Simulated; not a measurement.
**Surface bands of Ge(111)-(1x1)-Tl, top site, H below**

Which states of Ge(111)-(1x1)-Tl, top site, H below live at the surface?

Method: plane-wave DFT, PBE, built-in PAW, in the first sound run; inputs show where later runs differ.

### 1. Starting point

The cell holds 12 atoms: 1 H, 10 Ge and 1 Tl. Its edges and angles: a = 4.002 Å, b = 4.002 Å, c = 36.038 Å, α = 90.0°, β = 90.0°, γ = 120.0°. Vacuum lies along c.

### 2. Relaxation

The structure is relaxed first, because levels and dipoles at a surface follow the positions of the outer atoms.

input.yaml

```yaml
crystal:
  lattice:
    - [4.00222438, 0.0, 0.0]
    - [-2.00111219, 3.46602799, 0.0]
    - [0.0, 0.0, 36.0381607254]
  atoms:
    - { symbol: H, position: [0.0, 0.0, 0.2497352756] }
    - { symbol: Ge, position: [0.0, 0.0, 0.2913578215] }
    - { symbol: Ge, position: [0.66666667, 0.33333333, 0.3140268649] }
    - { symbol: Ge, position: [0.66666667, 0.33333333, 0.3820339953] }
    - { symbol: Ge, position: [0.33333333, 0.66666667, 0.4047030387] }
    - { symbol: Ge, position: [0.33333333, 0.66666667, 0.472710169] }
    - { symbol: Ge, position: [0.0, 0.0, 0.4953792124] }
    - { symbol: Ge, position: [0.0, 0.0, 0.5633863428] }
    - { symbol: Ge, position: [0.66666667, 0.33333333, 0.5860553862] }
    - { symbol: Ge, position: [0.66666667, 0.33333333, 0.6540625165] }
    - { symbol: Ge, position: [0.33333333, 0.66666667, 0.6767315599] }
    - { symbol: Tl, position: [0.33333333, 0.66666667, 0.7502647244] }
kpoints:
  mp_grid: { grid: [12, 12, 1] }
hamiltonian:
  xc: pbe
scf:
  occupations: { method: fermi_dirac, width: 0.1 }
  convergence: { dr2_threshold: 1.0e-08 }
efield:
  axis: 3
  dipole_correction: true
  ramp_position: 0.97
  ramp_width: 0.06
relax:
  f_tol: 0.01
  max_steps: 60
  constraints: [{ sites: [1, 2, 3, 4] }]
output:
  write_potential: true
  write_density: true
  volumetric_format: npy
```

Command:

```bash
> dft run input.yaml --threads 4 --pin off --max-ram 12288MiB --backend cpu --events-out ev --progress --plain --runs-dir out
```

Numbers of over 12 decimals in the logs are rounded to 6 here.

What it wrote:

```text
Engine: dft, aarch64-unknown-linux-gnu
Pseudopotentials: kind: paw
Pseudopotential: H, paw, valence charge 1, recommended cutoff 420 eV (normal), H.paw
Pseudopotential: Ge, paw, valence charge 14, recommended cutoff 420 eV (normal), Ge.paw
Pseudopotential: Tl, paw, valence charge 13, recommended cutoff 420 eV (normal), Tl.paw
Functional definition: PBE
  parameter kappa = 0.804
  parameter beta = 0.066725
  exchange = pbe_x(kappa = kappa, mu = beta*pi^2/3)
  correlation = pbe_c(beta = beta)
Crystal: 12 atoms, lattice volume = 499.915 Å³
Basis set: ecut = 420 eV, 9841 PW (Γ), exchange–correlation on 54×54×486 points (8 copies of the dense FFT grid, shifted against one another)
Bands: 93, of which v1, the nominal top of the filled ones, is band 77 counted from 1 (76 counted from 0)
Symmetry: 6 space group operations
Space group: P3m1 (ITA 156), of the structure as read, at distance tolerance 7.9e-5 Å
k-points: 19 of 144 (time reversal used)
Non-local potential: H, projectors of the file, l = 0: 2, l = 1: 1
Non-local potential: Ge, projectors of the file, l = 0: 2, l = 1: 2, l = 2: 3, l = 3: 1
Non-local potential: Tl, projectors of the file, l = 0: 2, l = 1: 2, l = 2: 2, l = 3: 1
PAW form: soft (Blöchl's): semilocal exchange-correlation on the pseudo side does not see the compensation charge
PAW one-centre angular grid: H, 110 points (default); XC on 64 Gauss nodes
PAW one-centre angular grid: Ge, 590 points (default); XC on 64 Gauss nodes
PAW one-centre angular grid: Tl, 590 points (default); XC on 64 Gauss nodes
Initial density: superposition of atomic densities (neutral atoms: chi_scale 0, normalization atom), corrected by the library's trained network
Initial wavefunctions: pseudopotential atomic-orbital guess
Functional: x = pbe(κ = 0.804, μ = 0.219515), c = pbe(β = 0.066725)
SCF iter   1: F=—  HF=-54408.554430 eV  |F-HF|=—  |Δ(HF+E_count)|=         —  Δρ=2.19e-3  dr2=6.11e-1  ethr=1.77e-3  p=-0.000 e·Å  D=-9.11e-5 V/Å  ΔV_dip=0.00 eV  dr2_dipole=2.01e-1  V_vac-E_F(+/−)=4.48/4.47 eV  ⟨swp⟩=6.1  Hψ=6510  notcnv=0  defer=26
efield: sawtooth ramp at fractional position 0.9700 (set: `efield.ramp_position`, or a place that a band, a saddle search or an elastic batch's reference lends), width 0.0600; the density the first Hamiltonian is built on has a dipole p = -0.000 e·Å; the dipole correction subtracts the counter field D = -9.11e-5 V/Å, which shifts the + side's vacuum level by +0.00 eV against the − side's; the planar-averaged density in the ramp window peaks in size at 4.7e-5 e/Å³
preconditioner: auto → LDOS  [metal: Δε(μ)=0.129 eV  Ē_g=21.370 eV  σ=0.100 eV  W_gap=0.31  n_scr=114 (ndim 8)  ℏωp=20.6 eV  f_vac=0.448  D(μ)=2.97/eV (n_scr^D=10)  β→1.0]
SCF iter   2: F=—  HF=-54408.527337 eV  |F-HF|=—  |Δ(HF+E_count)|=   2.71e-2  Δρ=1.45e-3  dr2=4.53e-2  ethr=3.97e-4  p=-0.003 e·Å  D=-1.04e-3 V/Å  ΔV_dip=0.04 eV  dr2_dipole=2.19e-2  V_vac-E_F(+/−)=4.51/4.48 eV  ⟨swp⟩=2.1  Hψ=2167  notcnv=0  defer=71
SCF iter   3: F=—  HF=-54408.530375 eV  |F-HF|=—  |Δ(HF+E_count)|=   3.04e-3  Δρ=1.20e-3  dr2=7.14e-2  ethr=2.94e-5  p=-0.042 e·Å  D=-1.51e-2 V/Å  ΔV_dip=0.54 eV  dr2_dipole=4.08e-4  V_vac-E_F(+/−)=4.53/3.99 eV  ⟨swp⟩=2.9  Hψ=3964  notcnv=0  defer=72
SCF iter   4: F=—  HF=-54408.521296 eV  |F-HF|=—  |Δ(HF+E_count)|=   9.08e-3  Δρ=4.72e-4  dr2=7.49e-3  ethr=2.94e-5  p=-0.014 e·Å  D=-5.22e-3 V/Å  ΔV_dip=0.19 eV  dr2_dipole=7.51e-4  V_vac-E_F(+/−)=4.53/4.34 eV  ⟨swp⟩=2.3  Hψ=2765  notcnv=0  defer=62
SCF iter   5: F=—  HF=-54408.519789 eV  |F-HF|=—  |Δ(HF+E_count)|=   1.51e-3  Δρ=1.02e-4  dr2=1.93e-4  ethr=4.87e-6  p=-0.021 e·Å  D=-7.57e-3 V/Å  ΔV_dip=0.27 eV  dr2_dipole=1.89e-5  V_vac-E_F(+/−)=4.52/4.25 eV  ⟨swp⟩=2.0  Hψ=2068  notcnv=0  defer=62
SCF iter   6: F=—  HF=-54408.519781 eV  |F-HF|=—  |Δ(HF+E_count)|=   8.07e-6  Δρ=4.45e-5  dr2=3.02e-5  ethr=1.25e-7  p=-0.021 e·Å  D=-7.61e-3 V/Å  ΔV_dip=0.27 eV  dr2_dipole=1.09e-6  V_vac-E_F(+/−)=4.52/4.24 eV  ⟨swp⟩=2.1  Hψ=2206  notcnv=0  defer=62
SCF iter   7: F=—  HF=-54408.519486 eV  |F-HF|=—  |Δ(HF+E_count)|=   2.95e-4  Δρ=1.43e-5  dr2=6.63e-6  ethr=1.96e-8  p=-0.021 e·Å  D=-7.50e-3 V/Å  ΔV_dip=0.27 eV  dr2_dipole=1.13e-6  V_vac-E_F(+/−)=4.52/4.25 eV  ⟨swp⟩=2.0  Hψ=2142  notcnv=0  defer=62
SCF iter   8: F=—  HF=-54408.519643 eV  |F-HF|=—  |Δ(HF+E_count)|=   1.57e-4  Δρ=6.00e-6  dr2=2.11e-6  ethr=4.30e-9  p=-0.021 e·Å  D=-7.44e-3 V/Å  ΔV_dip=0.27 eV  dr2_dipole=5.00e-7  V_vac-E_F(+/−)=4.52/4.25 eV  ⟨swp⟩=2.0  Hψ=2230  notcnv=0  defer=58
SCF iter   9: F=—  HF=-54408.519643 eV  |F-HF|=—  |Δ(HF+E_count)|=   3.97e-8  Δρ=2.50e-6  dr2=1.29e-7  ethr=1.37e-9  p=-0.020 e·Å  D=-7.39e-3 V/Å  ΔV_dip=0.27 eV  dr2_dipole=9.51e-9  V_vac-E_F(+/−)=4.51/4.25 eV  ⟨swp⟩=2.0  Hψ=1977  notcnv=0  defer=58
SCF iter  10: F=—  HF=-54408.519643 eV  |F-HF|=—  |Δ(HF+E_count)|=   1.62e-8  Δρ=1.31e-6  dr2=1.60e-8  ethr=8.36e-11  p=-0.020 e·Å  D=-7.39e-3 V/Å  ΔV_dip=0.27 eV  dr2_dipole=9.62e-10  V_vac-E_F(+/−)=4.51/4.25 eV  ⟨swp⟩=2.0  Hψ=3083  notcnv=0  defer=58
SCF iter  11: F=-54408.519643 eV  HF=-54408.519643 eV  |F-HF|=5.86e-9  |Δ(HF+E_count)|=   4.41e-9  Δρ=4.69e-7  dr2=1.76e-9  ethr=6.49e-12  p=-0.020 e·Å  D=-7.39e-3 V/Å  ΔV_dip=0.27 eV  dr2_dipole=4.83e-12  V_vac-E_F(+/−)=4.51/4.25 eV  ⟨swp⟩=8.0  Hψ=10132  notcnv=0
SCF 1 converged in 11 iterations: F = -54408.519643 eV  dr2 = 1.76e-9
  greatest PAW one-centre occupation: 0.998 electrons in one spin orbital (limit 2), on the Ge atom at site 8 (counted from 0), in its partial waves of l = 2
relax step   1: F+E_penalty+E_count = -54408.51964334 eV  Δ(F+E_penalty+E_count) = +0.000e0 eV  max|allowed force component| = 1.167e0 eV/Å  Δτ_max = 0.0000 Å  (11 SCF iters, accepted)
Initial density: handed on by an earlier stage of this run
Initial wavefunctions: those handed on with the density
iter 1 solved again at ethr=6.27e-5 eV; its pass at ethr=3.10e-3 eV (dr2=9.66e-2 eV) is discarded
SCF iter   1: F=—  HF=-54408.682356 eV  |F-HF|=—  |Δ(HF+E_count)|=         —  Δρ=2.33e-3  dr2=9.18e-2  ethr=6.27e-5  p=-0.020 e·Å  D=-7.39e-3 V/Å  ΔV_dip=0.27 eV  dr2_dipole=2.32e-2  V_vac-E_F(+/−)=4.52/4.25 eV  ⟨swp⟩=1.5  Hψ=5897  notcnv=0  defer=40
[...]
SCF iter  10: F=-54408.727333 eV  HF=-54408.727333 eV  |F-HF|=5.57e-9  |Δ(HF+E_count)|=   6.02e-9  Δρ=7.78e-7  dr2=7.42e-9  ethr=6.49e-12  p=0.011 e·Å  D=3.89e-3 V/Å  ΔV_dip=-0.14 eV  dr2_dipole=4.19e-9  V_vac-E_F(+/−)=4.26/4.40 eV  ⟨swp⟩=6.2  Hψ=10399  notcnv=0
SCF 3 converged in 10 iterations: F = -54408.727333 eV  dr2 = 7.42e-9
relax step   3: F+E_penalty+E_count = -54408.72733325 eV  Δ(F+E_penalty+E_count) = -5.552e-2 eV  max|allowed force component| = 1.914e-1 eV/Å  Δτ_max = 0.1928 Å  (10 SCF iters, accepted)
[...]
relax step   4: F+E_penalty+E_count = -54408.74910100 eV  Δ(F+E_penalty+E_count) = -2.177e-2 eV  max|allowed force component| = 1.611e-1 eV/Å  Δτ_max = 0.2000 Å  (10 SCF iters, accepted)
[...]
relax step   5: F+E_penalty+E_count = -54408.75204160 eV  Δ(F+E_penalty+E_count) = -2.941e-3 eV  max|allowed force component| = 2.615e-2 eV/Å  Δτ_max = 0.0665 Å  (9 SCF iters, accepted)
SCF iter   1: F=—  HF=-54408.752355 eV  |F-HF|=—  |Δ(HF+E_count)|=         —  Δρ=1.63e-4  dr2=9.61e-5  ethr=4.01e-7  p=0.018 e·Å  D=6.43e-3 V/Å  ΔV_dip=-0.23 eV  dr2_dipole=8.48e-6  V_vac-E_F(+/−)=4.17/4.40 eV  ⟨swp⟩=2.5  Hψ=3039  notcnv=0  defer=66
efield: sawtooth ramp at fractional position 0.9700 (set: `efield.ramp_position`, or a place that a band, a saddle search or an elastic batch's reference lends), width 0.0600; the density the first Hamiltonian is built on has a dipole p = 0.018 e·Å; the dipole correction subtracts the counter field D = 6.43e-3 V/Å, which shifts the + side's vacuum level by -0.23 eV against the − side's; the planar-averaged density in the ramp window peaks in size at 7.5e-6 e/Å³
preconditioner: auto → LDOS  [metal: Δε(μ)=0.077 eV  Ē_g=21.244 eV  σ=0.100 eV  W_gap=0.19  n_scr=114 (ndim 8)  ℏωp=20.6 eV  f_vac=0.430  D(μ)=3.10/eV (n_scr^D=12)  β→1.0]
SCF iter   2: F=—  HF=-54408.752071 eV  |F-HF|=—  |Δ(HF+E_count)|=   2.84e-4  Δρ=3.79e-5  dr2=2.45e-5  ethr=6.24e-8  p=0.018 e·Å  D=6.48e-3 V/Å  ΔV_dip=-0.23 eV  dr2_dipole=4.58e-7  V_vac-E_F(+/−)=4.17/4.40 eV  ⟨swp⟩=2.1  Hψ=2614  notcnv=0  defer=66
SCF iter   3: F=—  HF=-54408.752071 eV  |F-HF|=—  |Δ(HF+E_count)|=   4.76e-7  Δρ=2.04e-5  dr2=1.19e-5  ethr=1.59e-8  p=0.018 e·Å  D=6.46e-3 V/Å  ΔV_dip=-0.23 eV  dr2_dipole=3.36e-7  V_vac-E_F(+/−)=4.17/4.40 eV  ⟨swp⟩=2.2  Hψ=2798  notcnv=0  defer=66
SCF iter   4: F=—  HF=-54408.752217 eV  |F-HF|=—  |Δ(HF+E_count)|=   1.46e-4  Δρ=7.85e-6  dr2=1.42e-6  ethr=7.74e-9  p=0.018 e·Å  D=6.49e-3 V/Å  ΔV_dip=-0.23 eV  dr2_dipole=2.24e-8  V_vac-E_F(+/−)=4.17/4.40 eV  ⟨swp⟩=2.0  Hψ=1958  notcnv=0  defer=66
SCF iter   5: F=—  HF=-54408.752217 eV  |F-HF|=—  |Δ(HF+E_count)|=   1.49e-7  Δρ=2.15e-6  dr2=1.22e-7  ethr=9.21e-10  p=0.018 e·Å  D=6.48e-3 V/Å  ΔV_dip=-0.23 eV  dr2_dipole=4.74e-8  V_vac-E_F(+/−)=4.17/4.40 eV  ⟨swp⟩=2.0  Hψ=2011  notcnv=0  defer=66
SCF iter   6: F=-54408.752217 eV  HF=-54408.752217 eV  |F-HF|=1.97e-9  |Δ(HF+E_count)|=   4.40e-9  Δρ=5.99e-7  dr2=9.27e-9  ethr=6.49e-12  p=0.018 e·Å  D=6.49e-3 V/Å  ΔV_dip=-0.23 eV  dr2_dipole=1.52e-9  V_vac-E_F(+/−)=4.17/4.40 eV  ⟨swp⟩=7.0  Hψ=10554  notcnv=0
SCF 6 converged in 6 iterations: F = -54408.752217 eV  dr2 = 9.27e-9
relax step   6: F+E_penalty+E_count = -54408.75221667 eV  Δ(F+E_penalty+E_count) = -1.751e-4 eV  max|allowed force component| = 6.225e-3 eV/Å  Δτ_max = 0.0061 Å  (6 SCF iters, accepted)
NSCF: frozen V_eff on 19 k-points
the band table was solved once a step of the walk had ended and its energy, with any forces and stress, was formed, with the checks that follow a solve (8386 applications of the Hamiltonian). They found nothing against the state; the energy, forces and stress were not computed again (output.eigenvalues in the input reference)
WARN: The output density's exchange-correlation potential varies sharply where the density is thin. Do not read a vacuum level from v_tot or v_xc, or from such a field of the output density. On a cell that repeats whose density bears no net charge and no dipole along the vacuum's axis use v_es (v_loc + v_h of the components); under efield.dipole_correction with no amplitude use v_es + v_field, which holds any externa [...]
SCF converged after 6 iterations
Free energy (F): -54408.752217 eV
Harris-Foulkes:  -54408.752217 eV  (|F-HF|=1.97e-9)
Internal energy: -54408.646032 eV  (E = F + TS)
E sigma→0 (E₀):  -54408.699124 eV
Entropy (-TS):   -0.106185 eV (-8.849 meV/atom)
Fermi energy:    2.250231 eV
Dipole field:    D = 0.006522 V/Å  (p = 0.018017 e·Å, saw-weighted, corrected)
Work function:   Φ+ = 4.1682 eV   Φ− = 4.4032 eV
Levels:          The Fermi level and band energies are counted from a zero that moves with the ramp; work functions are not
--- Per-component energies (eV) ---
  E_band       = -2415.295686
  E_kinetic    = 1456.015559
  E_local      = -241934.029089  (includes V_loc(G=0)·N_el)
  E_nonlocal   = 4501.952252
  E_hartree    = 118877.463963
  E_xc         = -992.369547
  E_vxc        = -795.413750  (∫ρ·V_xc dr)
  E_paw        = -30360.893631  (= ΣΔE_a)
  E_vpaw       = -3398.386533  (= ΣTr[D̂ρ^β])
  E_aug_tail   = 0.001972  (compensation charges beyond the density's cutoff)
  E_efield     = 0.000059  (sawtooth field / dipole correction)
  E_vefield    = -0.334342  (∫n·V_field dr)
  E_ewald      = 94043.212430
  E_smearing   = -0.106185  (= −TS)
  E_closure    = 0.000000  (closes the sum)
  Σ components = -54408.752217   (vs F -54408.752217, Δ=0.00e0)
--- Forces (eV/Å), atoms counted from 1 ---
  atom   1  H      0.00000000    -0.00000000    -0.00004964
  atom   2  Ge     0.00000000     0.00000000    -0.03516214
  atom   3  Ge    -0.00000000    -0.00000000    -0.17668511
  atom   4  Ge    -0.00000000     0.00000000    -0.10402204
  atom   5  Ge     0.00000000    -0.00000000     0.31697892
  atom   6  Ge     0.00000000     0.00000000    -0.00017514
  atom   7  Ge     0.00000000    -0.00000000    -0.00061236
  atom   8  Ge     0.00000000     0.00000000     0.00076942
  atom   9  Ge     0.00000000    -0.00000000    -0.00153810
  atom  10  Ge     0.00000000     0.00000000    -0.00284836
  atom  11  Ge     0.00000000    -0.00000000     0.00622547
  atom  12  Tl    -0.00000000     0.00000000    -0.00286550
  max |Σ_I F_I| component: 1.54e-5 eV/Å
--- Band table (eV; the first three rows and the last of 19) ---
  k-point 0: bands = [... 73 lower, 2.3194, 2.3194, 2.7887, 2.7887, 2.8267, 3.0194, 3.2115, 3.4680, ... 12 higher]
  k-point 1: bands = [... 73 lower, 1.9297, 2.1371, 2.1818, 2.6462, 3.5612, 3.7152, 3.9321, 4.1292, ... 12 higher]
  k-point 2: bands = [... 73 lower, 1.4789, 1.8437, 2.0364, 2.3024, 3.8139, 4.1881, 4.3111, 4.4756, ... 12 higher]
  k-point 18: bands = [... 73 lower, -0.0419, 0.0950, 0.1864, 1.9777, 2.8523, 2.8633, 4.3543, 4.3614, ... 12 higher]
--- Relaxed structure (6 steps of the walk, 6 accepted, 0 SCFs on fresh bases) ---
  F+E_penalty+E_count = -54408.75221667 eV   max|allowed force component| = 6.225e-3 eV/Å
  atoms:
    - { symbol: H, position: [-1.369829127883041e-18, -6.13708757541699e-19, 0.248140] }
    - { symbol: Ge, position: [0.0, 0.0, 0.2913578215] }
    - { symbol: Ge, position: [0.666667, 0.333333, 0.3140268649] }
    - { symbol: Ge, position: [0.666667, 0.333333, 0.3820339953] }
    - { symbol: Ge, position: [0.333333, 0.666667, 0.4047030387] }
    - { symbol: Ge, position: [0.333333, 0.666667, 0.473791] }
    - { symbol: Ge, position: [2.28541904445142e-18, 1.023909956127151e-18, 0.498040] }
    - { symbol: Ge, position: [3.202698142659e-18, 1.4348679392954052e-18, 0.567115] }
    - { symbol: Ge, position: [0.666667, 0.333333, 0.591582] }
    - { symbol: Ge, position: [0.666667, 0.333333, 0.660645] }
    - { symbol: Ge, position: [0.333333, 0.666667, 0.687144] }
    - { symbol: Tl, position: [0.333333, 0.666667, 0.768369] }
```

Run time: 2.5 min. Hardware: 4 threads of Arm Neoverse V1, shared host; peak memory 1.6 GiB; 10 min of CPU time.

Step by step:

| step | energy less that of the first step (eV) | largest force component (eV/Å) |
| --- | --- | --- |
| 1 | 0.0000 | 1.1671 |
| 2 | -0.1522 | 0.4488 |
| 3 | -0.2077 | 0.1914 |
| 4 | -0.2295 | 0.1611 |
| 5 | -0.2324 | 0.0262 |
| 6 | -0.2326 | 0.0062 |

Forces are held to the 6 operations that the run works with; a distortion that breaks them can't arise in this run.

The atoms that moved most (Å):

| atom | dx | dy | dz | length |
| --- | --- | --- | --- | --- |
| Tl12 | 0.000 | 0.000 | 0.652 | 0.652 |
| Ge11 | 0.000 | 0.000 | 0.375 | 0.375 |
| Ge10 | 0.000 | 0.000 | 0.237 | 0.237 |
| Ge9 | 0.000 | 0.000 | 0.199 | 0.199 |
| Ge8 | 0.000 | 0.000 | 0.134 | 0.134 |
| Ge7 | 0.000 | 0.000 | 0.096 | 0.096 |
| H1 | 0.000 | 0.000 | -0.057 | 0.057 |
| Ge6 | 0.000 | 0.000 | 0.039 | 0.039 |

This step gave:

| Quantity | Value |
| --- | --- |
| energy at zero smearing | -54408.6991 eV |
| work function, upper face | 4.168 eV |
| work function, lower face | 4.403 eV |
| dipole along the normal | 0.01802 e·Å |
| step between the vacuum levels | -0.2350 eV |

The relaxation took 6 steps and lowered the energy by 0.23 eV; the largest force on the free atoms ends at 0.0062 eV/Å.

The work function of the upper face is 4.17 eV.

[end of part 1 of 3]

[Logs are printed without paths, hosts, clocks, repeated set-up lines and the standing remarks that a program may print on its own settings, such as how far it seeks lower states.]

[Hosts, paths, dates, database ids (printed as entryN), source tags and the programs' standing remarks are cut or masked in the printed files.]

[Maps of the electrostatic potential energy from the program leave out the sawtooth potential of an applied field or a dipole correction, so their vacuum need not be flat; planar profiles and work functions include it.]
